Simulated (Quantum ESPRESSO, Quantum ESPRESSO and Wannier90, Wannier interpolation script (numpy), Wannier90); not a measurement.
**honeycomb Sb sheet capped with Br on both sides: spin Hall conductivity from Wannier functions**

Aim: the intrinsic spin Hall conductivity of honeycomb Sb sheet capped with Br on both sides and its change with filling.

Program: Quantum ESPRESSO and Wannier90. Level of theory: PBE, plane waves, spinors with spin–orbit coupling; Wannier interpolation. Results are calculated unless marked as measured.

Most raw output is cut from this account.

## 1. The structure

The cell holds 4 atoms: 2 Sb and 2 Br. Its edges and angles: a = 5.097 Å, b = 5.097 Å, c = 18.330 Å, α = 90.0°, β = 90.0°, γ = 120.0°. own sheet built from covalent radii, 13 A of vacuum; start for a relaxation. Vacuum lies along c.

 

## 2. Coarse relaxation

The built sheet is only a guess, so atoms and in-plane cell are relaxed first, cheaply: no spin–orbit coupling and a coarse mesh. The height of the cell is held.

relax.in reads:

```
&control
  calculation = 'vc-relax', prefix = 'w', outdir = './tmp', pseudo_dir = './pseudo', forc_conv_thr = 2e-03, etot_conv_thr = 1e-5, nstep = 45
/
&system
  ibrav = 0, nat = 4, ntyp = 2
  ecutwfc = 72
  occupations = 'smearing', smearing = 'fd', degauss = 0.003675
/
&electrons
  conv_thr = 1e-09, mixing_beta = 0.4, electron_maxstep = 100
/
&ions
/
&cell
  cell_dofree = '2Dxy', press_conv_thr = 2.0
/
CELL_PARAMETERS angstrom
 5.0965720000 0.0000000000 0.0000000000
 -2.5482860000 4.4137610000 0.0000000000
 0.0000000000 0.0000000000 18.3300000000
ATOMIC_SPECIES
 Sb 1.0 Sb.upf
 Br 1.0 Br.upf
ATOMIC_POSITIONS crystal
 Sb 0.3333333300 0.6666666700 0.5040916500
 Sb 0.6666666700 0.3333333300 0.4959083500
 Br 0.3333333300 0.6666666700 0.6453900700
 Br 0.6666666700 0.3333333300 0.3546099300
K_POINTS automatic
 4 4 1 0 0 0
```

Run with:

```sh
> OMP_NUM_THREADS=1 mpirun -n 4 pw.x -nk 4 -in relax.in > relax.out
```

Run time: 5 min. Hardware: 4 MPI ranks of Arm Neoverse V1, shared host; 20 min of CPU time.

Over 15 geometries the lattice constant goes from 5.097 to 5.166 Å and the thickness between the outer atoms from 5.33 to 5.02 Å; the total force ends at 0.0091 eV/Å.

## 3. Relaxation

A finer mesh and a tighter force limit finish the relaxation; a new start also renews the basis for the changed cell.

relax.in reads:

```
&control
  calculation = 'vc-relax', prefix = 'w', outdir = './tmp', pseudo_dir = './pseudo', forc_conv_thr = 4e-04, etot_conv_thr = 1e-5, nstep = 45
/
&system
  ibrav = 0, nat = 4, ntyp = 2
  ecutwfc = 72
  occupations = 'smearing', smearing = 'fd', degauss = 0.003675
/
&electrons
  conv_thr = 1e-09, mixing_beta = 0.4, electron_maxstep = 100
/
&ions
/
&cell
  cell_dofree = '2Dxy', press_conv_thr = 0.5
/
CELL_PARAMETERS angstrom
 5.1657111479 0.0000000000 0.0000000000
 -2.5828555739 4.4736370827 0.0000000000
 0.0000000000 0.0000000000 18.3300000000
ATOMIC_SPECIES
 Sb 1.0 Sb.upf
 Br 1.0 Br.upf
ATOMIC_POSITIONS crystal
 Sb 0.3333333333 0.6666666667 0.4963340867
 Sb 0.6666666667 0.3333333333 0.5036659133
 Br 0.3333333333 0.6666666667 0.6370275749
 Br 0.6666666667 0.3333333333 0.3629724251
K_POINTS automatic
 5 5 1 0 0 0
```

Wall time 5.3 min (4 MPI ranks); 21 min of CPU time.

Over 10 geometries the lattice constant goes from 5.166 to 5.181 Å and the thickness between the outer atoms from 5.02 to 5.04 Å; the total force ends at 0.0088 eV/Å.

## 4. Self-consistent run

A spin Hall current needs spin–orbit coupling here, so the states are spinors from the start. The run fixes the density and the energy scale for the windows of the Wannier step.

scf.in reads:

```
&control
  calculation = 'scf', prefix = 'w', outdir = './tmp', pseudo_dir = './pseudo'
/
&system
  ibrav = 0, nat = 4, ntyp = 2
  ecutwfc = 68
  occupations = 'smearing', smearing = 'fd', degauss = 0.003675
  nbnd = 55
  noncolin = .true., lspinorb = .true.
/
&electrons
  conv_thr = 1e-09, mixing_beta = 0.4, mixing_mode = 'plain', electron_maxstep = 100
/
CELL_PARAMETERS angstrom
 5.18136225 0.00000000 0.00000000
 -2.59068112 4.48719133 0.00000000
 0.00000000 0.00000000 18.33000000
ATOMIC_SPECIES
 Sb 1.0 Sb.upf
 Br 1.0 Br.upf
ATOMIC_POSITIONS crystal
 Sb 0.33333333 0.66666667 0.49689037
 Sb 0.66666667 0.33333333 0.50310963
 Br 0.33333333 0.66666667 0.63734877
 Br 0.66666667 0.33333333 0.36265123
K_POINTS automatic
 5 5 1 0 0 0
```

Run with:

```sh
> OMP_NUM_THREADS=1 mpirun -n 4 pw.x -nk 4 -in scf.in > scf.out
```

It took 2.7 min on 4 MPI ranks; 11 min of CPU time.

This step gave:

```yaml
fermi_energy: -1.492 eV
```

The run, held to time reversal, converged; its Fermi energy lies at -1.49 eV on this program's zero.

## 5. Reference path

A path that lies mostly off the mesh serves as the test of the interpolation.

bands.in reads:

```
&control
  calculation = 'bands', prefix = 'w', outdir = './tmp', pseudo_dir = './pseudo', verbosity = 'low'
/
&system
  ibrav = 0, nat = 4, ntyp = 2
  ecutwfc = 68
  occupations = 'smearing', smearing = 'fd', degauss = 0.003675
  nbnd = 55
  noncolin = .true., lspinorb = .true.
/
&electrons
  conv_thr = 1e-09, mixing_beta = 0.4, mixing_mode = 'plain', electron_maxstep = 100, diago_full_acc = .true.
/
CELL_PARAMETERS angstrom
 5.18136225 0.00000000 0.00000000
 -2.59068112 4.48719133 0.00000000
 0.00000000 0.00000000 18.33000000
ATOMIC_SPECIES
 Sb 1.0 Sb.upf
 Br 1.0 Br.upf
ATOMIC_POSITIONS crystal
 Sb 0.33333333 0.66666667 0.49689037
 Sb 0.66666667 0.33333333 0.50310963
 Br 0.33333333 0.66666667 0.63734877
 Br 0.66666667 0.33333333 0.36265123
K_POINTS crystal_b
4
 0.00000000 0.00000000 0.00000000 10
 0.50000000 -0.00000000 0.00000000 10
 0.33333333 0.33333333 0.00000000 10
 0.00000000 0.00000000 0.00000000 10
```

Run with:

```sh
> OMP_NUM_THREADS=1 mpirun -n 4 pw.x -nk 4 -in bands.in > bands.out
```

The job ended after 11 min (4 MPI ranks; 42 min of CPU time).

## 6. States on the Wannier mesh

This interface needs every point of a uniform mesh, without symmetry, and many empty states for the outer window.

nscf.in reads:

```
&control
  calculation = 'nscf', prefix = 'w', outdir = './tmp', pseudo_dir = './pseudo', verbosity = 'low'
/
&system
  ibrav = 0, nat = 4, ntyp = 2
  ecutwfc = 68
  occupations = 'smearing', smearing = 'fd', degauss = 0.003675
  nbnd = 127
  noncolin = .true., lspinorb = .true.
  nosym = .true., noinv = .true.
/
&electrons
  conv_thr = 1e-09, mixing_beta = 0.4, mixing_mode = 'plain', electron_maxstep = 100, diago_full_acc = .true.
/
CELL_PARAMETERS angstrom
 5.18136225 0.00000000 0.00000000
 -2.59068112 4.48719133 0.00000000
 0.00000000 0.00000000 18.33000000
ATOMIC_SPECIES
 Sb 1.0 Sb.upf
 Br 1.0 Br.upf
ATOMIC_POSITIONS crystal
 Sb 0.33333333 0.66666667 0.49689037
 Sb 0.66666667 0.33333333 0.50310963
 Br 0.33333333 0.66666667 0.63734877
 Br 0.66666667 0.33333333 0.36265123
K_POINTS crystal
9
 0.0000000000 0.0000000000 0.0000000000 0.11111111
 0.0000000000 0.3333333333 0.0000000000 0.11111111
 0.0000000000 0.6666666667 0.0000000000 0.11111111
 ... (the rest of the uniform mesh)
```

Run with:

```sh
> OMP_NUM_THREADS=1 mpirun -n 4 pw.x -nk 4 -in nscf.in > nscf.out
```

Elapsed: 19 min, on 4 MPI ranks.

## 7. Overlaps, projections and spin matrices

Overlaps between neighbouring points give spreads and the position operator; the spin matrices serve the spin current.

pw2wan.in reads:

```
&inputpp
  outdir = './tmp', prefix = 'w', seedname = 'w'
  write_mmn = .true., write_amn = .true., write_spn = .true., spn_formatted = .true.
/
```

Run with:

```sh
> OMP_NUM_THREADS=1 mpirun -n 4 pw2wannier90.x -in pw2wan.in > pw2wannier90.out
```

The job ended after 66 s (4 MPI ranks).

## 8. Subspace and localisation

Wannier90 first disentangles the subspace, then fixes the gauge.

w.win reads:

```
num_wann = 32
num_bands = 107
exclude_bands = 1-20
dis_win_max = 11.98
dis_froz_max = 0.59
dis_num_iter = 200
dis_conv_tol = 1e-7
dis_mix_ratio = 0.8
num_iter = 200
conv_tol = 1e-6
conv_window = 4
num_print_cycles = 50
guiding_centres = true
spinors = true
spn_formatted = true
write_u_matrices = true
begin projections
f=0.333333,0.666667,0.496890:s;p
f=0.666667,0.333333,0.503110:s;p
f=0.333333,0.666667,0.637349:s;p
f=0.666667,0.333333,0.362651:s;p
end projections
begin unit_cell_cart
ang
 5.18136225 0.00000000 0.00000000
 -2.59068112 4.48719133 0.00000000
 0.00000000 0.00000000 18.33000000
end unit_cell_cart
begin atoms_frac
Sb 0.33333333 0.66666667 0.49689037
Sb 0.66666667 0.33333333 0.50310963
Br 0.33333333 0.66666667 0.63734877
Br 0.66666667 0.33333333 0.36265123
end atoms_frac
mp_grid = 3 3 1
begin kpoints
 0.0000000000 0.0000000000 0.0000000000
 0.0000000000 0.3333333333 0.0000000000
 0.0000000000 0.6666666667 0.0000000000
 ... (the rest of the uniform mesh)
end kpoints
```

Run with:

```sh
> OMP_NUM_THREADS=1 mpirun -n 4 wannier90.x w > wannier90.out
```

Read from the output:

* gauge-invariant spread: 38.73 Å²
* diagonal spread: 0.02715 Å²
* off-diagonal spread: 8.483 Å²
* total spread: 47.24 Å²

## 9. Check of the interpolation

Before any sum the model is held against the path.

w.win reads:

```
(the same file with)
geninterp = true
```

Run with:

```sh
> OMP_NUM_THREADS=1 postw90.x w > geninterp.out
```

Wannier model against the run's bands. The electronic bands at the labelled points (eV, zero at the Fermi level; # counts the bands kept):

```
  point    #15    #16   #17   #18   #19   #20   #21   #22
      Γ  -1.48  -1.48  0.69  0.69  1.11  1.11  1.15  1.15
halfway  -1.54  -1.54  1.02  1.02  1.53  1.53  2.24  2.24
      M  -1.48  -1.48  1.45  1.45  1.58  1.58  3.08  3.08
halfway  -0.81  -0.81  1.03  1.03  1.71  1.71  2.46  2.46
      K   0.02   0.02  0.42  0.42  1.99  1.99  2.04  2.04
halfway  -1.33  -1.33  0.94  0.94  1.49  1.49  2.49  2.49
      Γ  -1.48  -1.48  0.69  0.69  1.11  1.11  1.15  1.15
```

The same for DFT:

```
point    #15    #16   #17   #18   #19   #20   #21   #22
    Γ  -1.48  -1.48  0.69  0.69  1.11  1.11  1.15  1.15
    M  -1.50  -1.50  1.57  1.57  1.62  1.62  2.90  2.90
    K   0.02   0.02  0.42  0.42  1.99  1.99  2.04  2.04
    Γ  -1.48  -1.48  0.69  0.69  1.11  1.11  1.15  1.15
```

Numbers from this step:

```
miss along the path near the Fermi energy, r.m.s.  : 0.0595 eV
miss along the path near the Fermi energy, largest : 0.3241 eV
```

## 10. Berry-phase sums

The spin Berry curvature peaks sharply where spin–orbit coupling splits states near the Fermi energy, so the sum is repeated on finer meshes, and a temperature smooths the occupation step.

A script takes Wannier90's subspace and gauge as they are, with no iterations of its own, and reads the exact spin matrices. Pairs of states closer than 0.02 eV are damped in the spin and orbital sums (the key broadening serves the optics alone). Meshes are rounded to multiples of the Wannier mesh, and the results are averaged over the point group, which imposes its zeros and equalities. The cell holds 18.3 Å along the normal, vacuum included. Logs give S/cm of that cell; tables and results give the sheet's conductance, and components with a current or field along the normal have no meaning.

berry.in reads:

```
seed = w
model = wannier90
reduce_mesh = true
fermi_energy = -1.52914
temperature = 100
threads = 4
meshes = 36 36 1  78 78 1  117 117 1
outer_window = -17.01 11.98
frozen_window = -17.01 0.59
broadening = 0.1
filled_bands = 24
```

Run with:

```sh
> python berry.py berry.in
```

Wall time 4.3 s (4 threads); peak memory 0.12 GiB; 11 s of CPU time.

The model misses the run's bands near the Fermi energy by more than 50 meV r.m.s. or 400 meV, so its sums are not taken as properties.

Read from the output:

```yaml
least_singular_value_of_the_projections: 0.5996
miss_along_the_path_near_the_fermi_energy_r_m_s: 0.0595 eV
miss_along_the_path_near_the_fermi_energy_largest: 0.3241 eV
```

## 11. What came out

* Hall conductivities: none obtained

No Hall value is taken from this chain: the model missed its limits, as told above.

[Logs and program files are shortened in this print: banners, set-up blocks, solver, clock and traceback lines can be left out without a mark of their own.]

[Logs are printed without paths, hosts, clocks, repeated set-up lines and the standing remarks that a program may print on its own settings, such as how far it seeks lower states.]

[Hosts, paths, dates, database ids (printed as entryN), source tags and the programs' standing remarks are cut or masked in the printed files.]

[Where a cell is said to come from a database of computed structures, the database is the Materials Project.]

[Lattice constants of own cells that a recipe calls measured were typed without a cited source.]

[This study's Quantum ESPRESSO runs used version 7.5.]
